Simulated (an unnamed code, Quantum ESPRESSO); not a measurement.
Records of electronic-structure calculations.

## Complex bands of BP, zinc blende type, lattice constant set to 4.615 Å

The structure is cubic, space group F-43m (No. 216). Conventional cell: a = 4.615 Å, b = 4.615 Å, c = 4.615 Å, α = 90.00°, β = 90.00°, γ = 90.00°. Nearest to B lie 4 P at 2.00 Å. Nearest to P lie 4 B at 2.00 Å. Farther neighbours are not listed.

```xyz
4
Lattice="3.2633 0.0000 0.0000 0.0000 3.2633 0.0000 0.0000 0.0000 4.6150" Properties=species:S:1:pos:R:3 pbc="T T T"
B     0.0000    0.0000    0.0000
P     1.6316    0.0000    1.1538
B     1.6316    1.6316    2.3075
P     0.0000    1.6316    3.4613
```

```yaml
method: plane-wave DFT, LDA, GBRV ultrasoft pseudopotentials (and 2 further levels or steps)
program: Quantum ESPRESSO 7.5 and the unnamed code
settings_of_one_run: cutoff 40 Ry, fixed occupations, nbnd 12, SCF threshold 1.00e-9 Ry, gbrv-lda-1.5 potentials, 8×8×6 k-mesh, mpi ranks 2, pools 2, omp threads 1
notes: A semilocal gap is too small, often by a third to a half and by more in narrow-gap crystals, so real barriers decay faster.
gap_on_the_scf_mesh: 1.24 eV
smallest_kappa_at_mid_gap_among_the_four_k_points_at_the_zone_centre: 0.181 Å⁻¹
peak_of_the_smallest_kappa_in_the_stop_band_at_the_zone_centre: 0.212 Å⁻¹
peak_of_the_smallest_kappa_in_the_stop_band_at_1_over_2_0: 0.291 Å⁻¹
peak_of_the_smallest_kappa_in_the_stop_band_at_1_over_4_0: 0.291 Å⁻¹
energy_of_the_peak_at_the_zone_centre_over_the_highest_filled_level: 1.02 eV
peak_at_the_zone_centre_by_dft: 0.212 Å⁻¹
```

With a gap of 1.24 eV on the mesh, the smallest κ at mid-gap among the four k points, at the zone centre is 0.181 Å⁻¹ (LDA, GBRV ultrasoft). For a barrier with the Fermi level at mid-gap the slowest state found, at the zone centre, loses a factor of ten in probability every 6.3 Å or so.

Measured cost of this study's runs, whether or not they are used above (LDA, BP, 4 atoms), on shared hosts:

| program | run | k-mesh | cutoff | hardware | wall time |
| --- | --- | --- | --- | --- | --- |
| unnamed code | SCF and transmission | 8×8×6 | 420 eV | 2 threads of AMD EPYC 7B13 (Zen 3) | 8 s |

Each time is that of one step. Some steps read the files of earlier runs, which need not all be listed here.

[Logs are printed without paths, hosts, clocks, repeated set-up lines and the standing remarks that a program may print on its own settings, such as how far it seeks lower states.]

[Hosts, paths, dates, database ids (printed as entryN), source tags and the programs' standing remarks are cut or masked in the printed files.]

[Maps of the electrostatic potential energy from the unnamed code leave out the sawtooth potential of an applied field or a dipole correction, so their vacuum need not be flat; planar profiles and work functions include it.]
